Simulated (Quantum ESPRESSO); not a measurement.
# puckered GeS, 1 layer, stepped through biaxial strain, part 6 of 7

Aim: how the results for puckered GeS, 1 layer change with biaxial strain.

Quantum ESPRESSO 7.5; plane-wave DFT, PBE, GBRV ultrasoft pseudopotentials.

So far. Step 6 (Band structure, -4 %): Along this path the valence top lies near X and the conduction bottom near Y. Step 7 (Relaxation with pw.x, -3 %): The relaxation lowers the energy by 8 meV an atom.

## Step 9: Relaxing the ions, 3 %

Input file m7.relax.in:

```
&control
  prefix = 'm7.relax'
  outdir = './out'
  pseudo_dir = './pseudo'
  nstep = 40
  forc_conv_thr = 0.0003
  calculation = 'relax'
  tstress = .true.
/
&system
  ibrav = 0
  nat = 4
  ntyp = 2
  ecutwfc = 50
  ecutrho = 250
  occupations = 'smearing'
  smearing = 'fd'
  degauss = 0.002
/
&electrons
  conv_thr = 1e-09
  mixing_beta = 0.4
  electron_maxstep = 120
  mixing_mode = 'plain'
/
&ions
/
ATOMIC_SPECIES
  Ge  72.6300  ge_pbe_v1.4.uspp.F.UPF
  S   32.0600  s_pbe_v1.4.uspp.F.UPF
CELL_PARAMETERS angstrom
  4.65005679235000 0.00000000000000 0.00000000000000
  0.00000000000000 3.74960480236000 0.00000000000000
  0.00000000000000 0.00000000000000 17.44000000000000
ATOMIC_POSITIONS crystal
  Ge  0.068135627500 0.000000000000 0.426337155400
  S   0.431864372500 0.500000000000 0.439249835700
  S   0.931864372500 0.000000000000 0.560750164300
  Ge  0.568135627500 0.500000000000 0.573662844600
K_POINTS automatic
  8 8 1 0 0 0
```

Run with:

```sh
OMP_NUM_THREADS=1 mpirun -n 4 pw.x -nk 4 -in m7.relax.in > m7.relax.out
```

Log:

```text
[banner, memory and clock lines left out]
Program PWSCF v.7.5 starts
[...]
Message from routine setup:
[...]
number of electrons       =        40.00
     number of Kohn-Sham states=           24
     kinetic-energy cutoff     =      50.0000  Ry
     charge density cutoff     =     250.0000  Ry
[...]
number of k points=    25  Fermi-Dirac smearing, width (Ry)=  0.0020
[...]
Dense  grid:   136995 G-vectors     FFT dimensions: (  48,  36, 180)
[...]
negative rho (up, down):  1.718E-04 0.000E+00
     Starting wfcs are   26 randomized atomic wfcs
[...]
negative rho (up, down):  2.236E-04 0.000E+00
[...]
estimated scf accuracy    <       0.16801426 Ry
[...]
negative rho (up, down):  2.648E-04 0.000E+00
[...]
estimated scf accuracy    <       0.01781276 Ry
[...]
negative rho (up, down):  3.193E-04 0.000E+00
[...]
estimated scf accuracy    <       0.00449826 Ry
[...]
negative rho (up, down):  3.389E-04 0.000E+00
[...]
estimated scf accuracy    <       0.00035132 Ry
[...]
negative rho (up, down):  3.464E-04 0.000E+00
[...]
estimated scf accuracy    <       0.00002404 Ry
[...]
negative rho (up, down):  3.511E-04 0.000E+00
[...]
estimated scf accuracy    <       0.00000188 Ry
[...]
negative rho (up, down):  3.538E-04 0.000E+00
[...]
estimated scf accuracy    <       0.00000056 Ry
[...]
negative rho (up, down):  3.554E-04 0.000E+00
[...]
estimated scf accuracy    <       0.00000023 Ry
[...]
negative rho (up, down):  3.565E-04 0.000E+00
[...]
estimated scf accuracy    <       0.00000001 Ry
[...]
negative rho (up, down):  3.571E-04 0.000E+00
[...]
estimated scf accuracy    <          3.0E-09 Ry
[...]
negative rho (up, down):  3.582E-04 0.000E+00
[...]
the Fermi energy is    -0.8814 ev
!    total energy              =    -475.56193161 Ry
     estimated scf accuracy    <          2.0E-10 Ry
     smearing contrib. (-TS)   =      -0.00000000 Ry
     internal energy E=F+TS    =    -475.56193161 Ry
[...]
one-electron contribution =   -1268.51183049 Ry
     hartree contribution      =     653.05377763 Ry
     xc contribution           =    -133.16219158 Ry
     ewald contribution        =     273.05831284 Ry
     convergence has been achieved in  11 iterations
     negative rho (up, down):  3.582E-04 0.000E+00
[...]
Total force =     0.027301     Total SCF correction =     0.000042
[...]
negative rho (up, down):  3.582E-04 0.000E+00
[...]
negative rho (up, down):  3.620E-04 0.000E+00
[...]
negative rho (up, down):  3.611E-04 0.000E+00
[...]
estimated scf accuracy    <       0.00004073 Ry
[...]
negative rho (up, down):  3.608E-04 0.000E+00
[...]
estimated scf accuracy    <       0.00000589 Ry
[...]
negative rho (up, down):  3.603E-04 0.000E+00
[...]
estimated scf accuracy    <       0.00000123 Ry
[...]
negative rho (up, down):  3.602E-04 0.000E+00
[...]
estimated scf accuracy    <       0.00000011 Ry
[...]
negative rho (up, down):  3.602E-04 0.000E+00
[...]
estimated scf accuracy    <       0.00000004 Ry
[...]
negative rho (up, down):  3.602E-04 0.000E+00
[...]
estimated scf accuracy    <          6.1E-09 Ry
[...]
negative rho (up, down):  3.602E-04 0.000E+00
[...]
estimated scf accuracy    <          1.2E-09 Ry
[...]
negative rho (up, down):  3.603E-04 0.000E+00
[...]
the Fermi energy is    -0.8743 ev
!    total energy              =    -475.56260715 Ry
     estimated scf accuracy    <          5.3E-11 Ry
     smearing contrib. (-TS)   =      -0.00000000 Ry
     internal energy E=F+TS    =    -475.56260715 Ry
[...]
one-electron contribution =   -1270.43822179 Ry
     hartree contribution      =     654.00861174 Ry
     xc contribution           =    -133.17154453 Ry
     ewald contribution        =     274.03854743 Ry
     convergence has been achieved in   8 iterations
     negative rho (up, down):  3.603E-04 0.000E+00
[...]
Total force =     0.022162     Total SCF correction =     0.000015
[...]
negative rho (up, down):  3.603E-04 0.000E+00
[...]
WARNING: bfgs curvature condition failed, Theta= 0.986
[...]
negative rho (up, down):  3.643E-04 0.000E+00
[...]
negative rho (up, down):  3.633E-04 0.000E+00
[...]
estimated scf accuracy    <       0.00004705 Ry
[...]
negative rho (up, down):  3.631E-04 0.000E+00
[...]
estimated scf accuracy    <       0.00000725 Ry
[...]
negative rho (up, down):  3.625E-04 0.000E+00
[...]
estimated scf accuracy    <       0.00000147 Ry
[...]
negative rho (up, down):  3.624E-04 0.000E+00
[...]
estimated scf accuracy    <       0.00000012 Ry
[...]
negative rho (up, down):  3.624E-04 0.000E+00
[...]
estimated scf accuracy    <       0.00000002 Ry
[...]
negative rho (up, down):  3.624E-04 0.000E+00
[...]
estimated scf accuracy    <          9.1E-10 Ry
[...]
negative rho (up, down):  3.625E-04 0.000E+00
[...]
estimated scf accuracy    <          4.4E-10 Ry
[...]
negative rho (up, down):  3.625E-04 0.000E+00
[...]
estimated scf accuracy    <          1.6E-10 Ry
[...]
negative rho (up, down):  3.625E-04 0.000E+00
[...]
the Fermi energy is    -0.8660 ev
!    total energy              =    -475.56318907 Ry
     estimated scf accuracy    <          6.3E-12 Ry
     smearing contrib. (-TS)   =      -0.00000000 Ry
     internal energy E=F+TS    =    -475.56318907 Ry
[...]
one-electron contribution =   -1272.51754352 Ry
     hartree contribution      =     655.03892174 Ry
     xc contribution           =    -133.18188122 Ry
     ewald contribution        =     275.09731392 Ry
     convergence has been achieved in   9 iterations
     negative rho (up, down):  3.625E-04 0.000E+00
[...]
Total force =     0.016289     Total SCF correction =     0.000011
[...]
negative rho (up, down):  3.625E-04 0.000E+00
[...]
negative rho (up, down):  3.675E-04 0.000E+00
[...]
negative rho (up, down):  3.662E-04 0.000E+00
[...]
estimated scf accuracy    <       0.00010893 Ry
[...]
negative rho (up, down):  3.660E-04 0.000E+00
[...]
estimated scf accuracy    <       0.00001497 Ry
[...]
negative rho (up, down):  3.654E-04 0.000E+00
[...]
estimated scf accuracy    <       0.00000325 Ry
[...]
negative rho (up, down):  3.653E-04 0.000E+00
[...]
estimated scf accuracy    <       0.00000028 Ry
[...]
negative rho (up, down):  3.654E-04 0.000E+00
[...]
estimated scf accuracy    <       0.00000012 Ry
[...]
estimated scf accuracy    <          1.8E-11 Ry
     smearing contrib. (-TS)   =      -0.00000000 Ry
     internal energy E=F+TS    =    -475.56372667 Ry
[...]
one-electron contribution =   -1275.57955607 Ry
     hartree contribution      =     656.55553801 Ry
     xc contribution           =    -133.19754711 Ry
     ewald contribution        =     276.65783850 Ry
     convergence has been achieved in   9 iterations
     negative rho (up, down):  3.657E-04 0.000E+00
[...]
Total force =     0.007190     Total SCF correction =     0.000022
[...]
negative rho (up, down):  3.657E-04 0.000E+00
[...]
negative rho (up, down):  3.694E-04 0.000E+00
[...]
negative rho (up, down):  3.684E-04 0.000E+00
[...]
estimated scf accuracy    <       0.00006221 Ry
[...]
negative rho (up, down):  3.682E-04 0.000E+00
[...]
estimated scf accuracy    <       0.00000864 Ry
[...]
negative rho (up, down):  3.677E-04 0.000E+00
[...]
estimated scf accuracy    <       0.00000186 Ry
[...]
negative rho (up, down):  3.676E-04 0.000E+00
[...]
estimated scf accuracy    <       0.00000015 Ry
[...]
negative rho (up, down):  3.676E-04 0.000E+00
[...]
estimated scf accuracy    <       0.00000004 Ry
[...]
negative rho (up, down):  3.677E-04 0.000E+00
[...]
estimated scf accuracy    <          3.8E-09 Ry
[...]
negative rho (up, down):  3.678E-04 0.000E+00
[...]
estimated scf accuracy    <          1.5E-10 Ry
[...]
negative rho (up, down):  3.678E-04 0.000E+00
[...]
the Fermi energy is    -0.8391 ev
!    total energy              =    -475.56385195 Ry
     estimated scf accuracy    <          7.7E-12 Ry
     smearing contrib. (-TS)   =      -0.00000000 Ry
     internal energy E=F+TS    =    -475.56385195 Ry
[...]
one-electron contribution =   -1277.85538830 Ry
     hartree contribution      =     657.68220812 Ry
     xc contribution           =    -133.20975213 Ry
     ewald contribution        =     277.81908037 Ry
     convergence has been achieved in   8 iterations
     negative rho (up, down):  3.678E-04 0.000E+00
[...]
Total force =     0.001709     Total SCF correction =     0.000007
[...]
negative rho (up, down):  3.678E-04 0.000E+00
[...]
negative rho (up, down):  3.673E-04 0.000E+00
[...]
negative rho (up, down):  3.674E-04 0.000E+00
[...]
estimated scf accuracy    <       0.00000010 Ry
[...]
negative rho (up, down):  3.674E-04 0.000E+00
[...]
estimated scf accuracy    <       0.00000002 Ry
[...]
negative rho (up, down):  3.675E-04 0.000E+00
[...]
estimated scf accuracy    <          5.0E-09 Ry
[...]
negative rho (up, down):  3.675E-04 0.000E+00
[...]
estimated scf accuracy    <          4.6E-10 Ry
[...]
negative rho (up, down):  3.676E-04 0.000E+00
[...]
estimated scf accuracy    <          4.2E-11 Ry
[...]
negative rho (up, down):  3.676E-04 0.000E+00
[...]
estimated scf accuracy    <          2.0E-11 Ry
[...]
negative rho (up, down):  3.676E-04 0.000E+00
[...]
the Fermi energy is    -0.8392 ev
!    total energy              =    -475.56385477 Ry
     estimated scf accuracy    <          4.5E-13 Ry
     smearing contrib. (-TS)   =      -0.00000000 Ry
     internal energy E=F+TS    =    -475.56385477 Ry
[...]
one-electron contribution =   -1277.72311976 Ry
     hartree contribution      =     657.61669974 Ry
     xc contribution           =    -133.20947049 Ry
     ewald contribution        =     277.75203573 Ry
     convergence has been achieved in   7 iterations
     negative rho (up, down):  3.676E-04 0.000E+00
[...]
Total force =     0.001616     Total SCF correction =     0.000003
[...]
negative rho (up, down):  3.676E-04 0.000E+00
[...]
WARNING: bfgs curvature condition failed, Theta= 0.876
[...]
negative rho (up, down):  3.669E-04 0.000E+00
[...]
negative rho (up, down):  3.670E-04 0.000E+00
[...]
estimated scf accuracy    <       0.00000009 Ry
[...]
negative rho (up, down):  3.671E-04 0.000E+00
[...]
estimated scf accuracy    <       0.00000002 Ry
[...]
negative rho (up, down):  3.672E-04 0.000E+00
[...]
estimated scf accuracy    <          5.7E-09 Ry
[...]
negative rho (up, down):  3.672E-04 0.000E+00
[...]
estimated scf accuracy    <          3.8E-10 Ry
[...]
negative rho (up, down):  3.672E-04 0.000E+00
[...]
estimated scf accuracy    <          2.8E-11 Ry
[...]
negative rho (up, down):  3.672E-04 0.000E+00
[...]
the Fermi energy is    -0.8390 ev
!    total energy              =    -475.56385812 Ry
     estimated scf accuracy    <          8.0E-12 Ry
     smearing contrib. (-TS)   =      -0.00000000 Ry
     internal energy E=F+TS    =    -475.56385812 Ry
[...]
one-electron contribution =   -1277.59631475 Ry
     hartree contribution      =     657.55387154 Ry
     xc contribution           =    -133.20932851 Ry
     ewald contribution        =     277.68791360 Ry
     convergence has been achieved in   6 iterations
     negative rho (up, down):  3.672E-04 0.000E+00
[...]
Total force =     0.001524     Total SCF correction =     0.000020
[...]
negative rho (up, down):  3.672E-04 0.000E+00
[...]
negative rho (up, down):  3.663E-04 0.000E+00
[...]
negative rho (up, down):  3.665E-04 0.000E+00
[...]
estimated scf accuracy    <       0.00000019 Ry
[...]
negative rho (up, down):  3.666E-04 0.000E+00
[...]
estimated scf accuracy    <       0.00000005 Ry
[...]
negative rho (up, down):  3.667E-04 0.000E+00
[...]
estimated scf accuracy    <       0.00000001 Ry
[...]
negative rho (up, down):  3.667E-04 0.000E+00
[...]
estimated scf accuracy    <          5.2E-10 Ry
[...]
negative rho (up, down):  3.667E-04 0.000E+00
[...]
estimated scf accuracy    <          5.0E-11 Ry
[...]
negative rho (up, down):  3.667E-04 0.000E+00
[...]
the Fermi energy is    -0.8386 ev
!    total energy              =    -475.56386316 Ry
     estimated scf accuracy    <          6.0E-12 Ry
     smearing contrib. (-TS)   =      -0.00000000 Ry
     internal energy E=F+TS    =    -475.56386316 Ry
[...]
one-electron contribution =   -1277.43122358 Ry
     hartree contribution      =     657.47209548 Ry
     xc contribution           =    -133.20929774 Ry
     ewald contribution        =     277.60456267 Ry
     convergence has been achieved in   6 iterations
     negative rho (up, down):  3.667E-04 0.000E+00
[...]
Total force =     0.001413     Total SCF correction =     0.000009
[...]
negative rho (up, down):  3.667E-04 0.000E+00
[...]
negative rho (up, down):  3.653E-04 0.000E+00
[...]
negative rho (up, down):  3.656E-04 0.000E+00
[...]
estimated scf accuracy    <       0.00000043 Ry
[...]
negative rho (up, down):  3.658E-04 0.000E+00
[...]
estimated scf accuracy    <       0.00000011 Ry
[...]
negative rho (up, down):  3.660E-04 0.000E+00
[...]
estimated scf accuracy    <       0.00000002 Ry
[...]
negative rho (up, down):  3.660E-04 0.000E+00
[...]
estimated scf accuracy    <          9.0E-10 Ry
[...]
negative rho (up, down):  3.660E-04 0.000E+00
[...]
estimated scf accuracy    <          1.1E-10 Ry
[...]
negative rho (up, down):  3.660E-04 0.000E+00
[...]
estimated scf accuracy    <          1.3E-11 Ry
[...]
negative rho (up, down):  3.660E-04 0.000E+00
[...]
the Fermi energy is    -0.8379 ev
!    total energy              =    -475.56387019 Ry
     estimated scf accuracy    <          1.2E-12 Ry
     smearing contrib. (-TS)   =      -0.00000000 Ry
     internal energy E=F+TS    =    -475.56387019 Ry
[...]
one-electron contribution =   -1277.19823761 Ry
     hartree contribution      =     657.35668827 Ry
     xc contribution           =    -133.20934560 Ry
     ewald contribution        =     277.48702475 Ry
     convergence has been achieved in   7 iterations
     negative rho (up, down):  3.660E-04 0.000E+00
[...]
```

The job ended after 7.2 min (4 MPI ranks of Arm Neoverse V1, shared host; peak memory 0.99 GiB).

Step by step:

| step | energy less that of the first step (eV) | largest force (eV/Å) |
| --- | --- | --- |
| 1 | 0.0000 | 0.3821 |
| 2 | -0.0092 | 0.3079 |
| 3 | -0.0171 | 0.2234 |
| 4 | -0.0244 | 0.0935 |
| 5 | -0.0261 | 0.0244 |
| 6 | -0.0262 | 0.0221 |
| 7 | -0.0262 | 0.0199 |
| 8 | -0.0263 | 0.0185 |
| 9 | -0.0264 | 0.0170 |
| 10 | -0.0265 | 0.0145 |
| 11 | -0.0266 | 0.0103 |
| 12 | -0.0267 | 0.0037 |

The atoms that moved most (Å):

| atom | dx | dy | dz | length |
| --- | --- | --- | --- | --- |
| S2 | -0.036 | 0.000 | 0.022 | 0.042 |
| S3 | -0.036 | 0.000 | -0.022 | 0.042 |
| Ge1 | 0.036 | 0.000 | 0.010 | 0.037 |
| Ge4 | 0.036 | 0.000 | -0.010 | 0.037 |

Final coordinates:

```cif
data_structure
_symmetry_space_group_name_H-M 'P 1'
_symmetry_Int_Tables_number 1
_cell_length_a 4.6501
_cell_length_b 3.7496
_cell_length_c 17.4400
_cell_angle_alpha 90.000
_cell_angle_beta 90.000
_cell_angle_gamma 90.000
_cell_volume 304.08
loop_
_atom_site_label
_atom_site_type_symbol
_atom_site_fract_x
_atom_site_fract_y
_atom_site_fract_z
_atom_site_occupancy
Ge1 Ge 0.07587 0.00000 0.42690 1
S2 S 0.42413 0.50000 0.44051 1
S3 S 0.92413 0.00000 0.55949 1
Ge4 Ge 0.57587 0.50000 0.57310 1
```

The relaxation lowers the energy by 7 meV an atom.

Numbers from this step:

```
free energy  : -6470.3764 eV
Fermi energy : -0.8329 eV
```

## Step 10: Self-consistent run, 3 %

Input file m7.scf.in:

```
&control
  prefix = 'm7.scf'
  outdir = './out'
  pseudo_dir = './pseudo'
  calculation = 'scf'
  tprnfor = .true.
/
&system
  ibrav = 0
  nat = 4
  ntyp = 2
  ecutwfc = 40
  ecutrho = 200
  occupations = 'smearing'
  smearing = 'fd'
  degauss = 0.002
  nbnd = 24
/
&electrons
  conv_thr = 1e-09
  mixing_beta = 0.4
  electron_maxstep = 120
  mixing_mode = 'plain'
/
ATOMIC_SPECIES
  Ge  72.6300  ge_pbe_v1.4.uspp.F.UPF
  S   32.0600  s_pbe_v1.4.uspp.F.UPF
CELL_PARAMETERS angstrom
  4.65005679235000 0.00000000000000 0.00000000000000
  0.00000000000000 3.74960480236000 0.00000000000000
  0.00000000000000 0.00000000000000 17.44000000000000
ATOMIC_POSITIONS crystal
  Ge  0.075871152500 0.000000000000 0.426895233100
  S   0.424128847500 0.500000000000 0.440508275000
  S   0.924128847500 0.000000000000 0.559491725000
  Ge  0.575871152500 0.500000000000 0.573104766900
K_POINTS automatic
  8 8 1 0 0 0
```

Run with:

```sh
OMP_NUM_THREADS=1 mpirun -n 4 pw.x -nk 4 -in m7.scf.in > m7.scf.out
```

Log:

```text
[banner, memory and clock lines left out]
Program PWSCF v.7.5 starts
[...]
Message from routine setup:
[...]
number of electrons       =        40.00
     number of Kohn-Sham states=           24
     kinetic-energy cutoff     =      40.0000  Ry
     charge density cutoff     =     200.0000  Ry
[...]
number of k points=    25  Fermi-Dirac smearing, width (Ry)=  0.0020
[...]
Dense  grid:    98045 G-vectors     FFT dimensions: (  40,  32, 150)
[...]
negative rho (up, down):  2.475E-04 0.000E+00
     Starting wfcs are   26 randomized atomic wfcs
[...]
negative rho (up, down):  1.174E-04 0.000E+00
[...]
estimated scf accuracy    <       0.15588996 Ry
[...]
negative rho (up, down):  4.714E-05 0.000E+00
[...]
estimated scf accuracy    <       0.01683455 Ry
[...]
negative rho (up, down):  8.225E-05 0.000E+00
[...]
estimated scf accuracy    <       0.00437489 Ry
[...]
negative rho (up, down):  7.055E-05 0.000E+00
[...]
estimated scf accuracy    <       0.00029836 Ry
[...]
negative rho (up, down):  5.743E-05 0.000E+00
[...]
estimated scf accuracy    <       0.00002456 Ry
[...]
negative rho (up, down):  5.449E-05 0.000E+00
[...]
estimated scf accuracy    <       0.00000145 Ry
[...]
negative rho (up, down):  5.521E-05 0.000E+00
[...]
estimated scf accuracy    <       0.00000044 Ry
[...]
negative rho (up, down):  5.694E-05 0.000E+00
[...]
estimated scf accuracy    <       0.00000014 Ry
[...]
negative rho (up, down):  5.840E-05 0.000E+00
[...]
estimated scf accuracy    <       0.00000002 Ry
[...]
negative rho (up, down):  5.946E-05 0.000E+00
[...]
estimated scf accuracy    <          6.8E-09 Ry
[...]
negative rho (up, down):  6.016E-05 0.000E+00
[...]
estimated scf accuracy    <          1.9E-09 Ry
[...]
negative rho (up, down):  6.128E-05 0.000E+00
[...]
the Fermi energy is    -0.8324 ev
!    total energy              =    -475.56302060 Ry
     estimated scf accuracy    <          1.5E-10 Ry
     smearing contrib. (-TS)   =      -0.00000000 Ry
     internal energy E=F+TS    =    -475.56302060 Ry
[...]
one-electron contribution =   -1275.75571287 Ry
     hartree contribution      =     656.64474538 Ry
     xc contribution           =    -133.21125000 Ry
     ewald contribution        =     276.75919689 Ry
     convergence has been achieved in  12 iterations
     negative rho (up, down):  6.128E-05 0.000E+00
[...]
Total force =     0.000284     Total SCF correction =     0.000045
[...]
```

The job ended after 39 s (4 MPI ranks; peak memory 0.74 GiB; 2.6 min of CPU time).

Read from the output:

| Item | Value |
| --- | --- |
| free energy | -6470.3645 eV |
| Fermi energy | -0.8324 eV |
| valence top, on the run's zero | -1.851 eV |
| conduction bottom, on the run's zero | 0.09659 eV |
| gap by band count | 1.947 eV |

(Part 6 of 7 ends here.)

[Logs are printed without paths, hosts, clocks, repeated set-up lines and the standing remarks that a program may print on its own settings, such as how far it seeks lower states.]

[Hosts, paths, dates, database ids (printed as entryN), source tags and the programs' standing remarks are cut or masked in the printed files.]

[Maps of the electrostatic potential energy from the unnamed code leave out the sawtooth potential of an applied field or a dipole correction, so their vacuum need not be flat; planar profiles and work functions include it.]
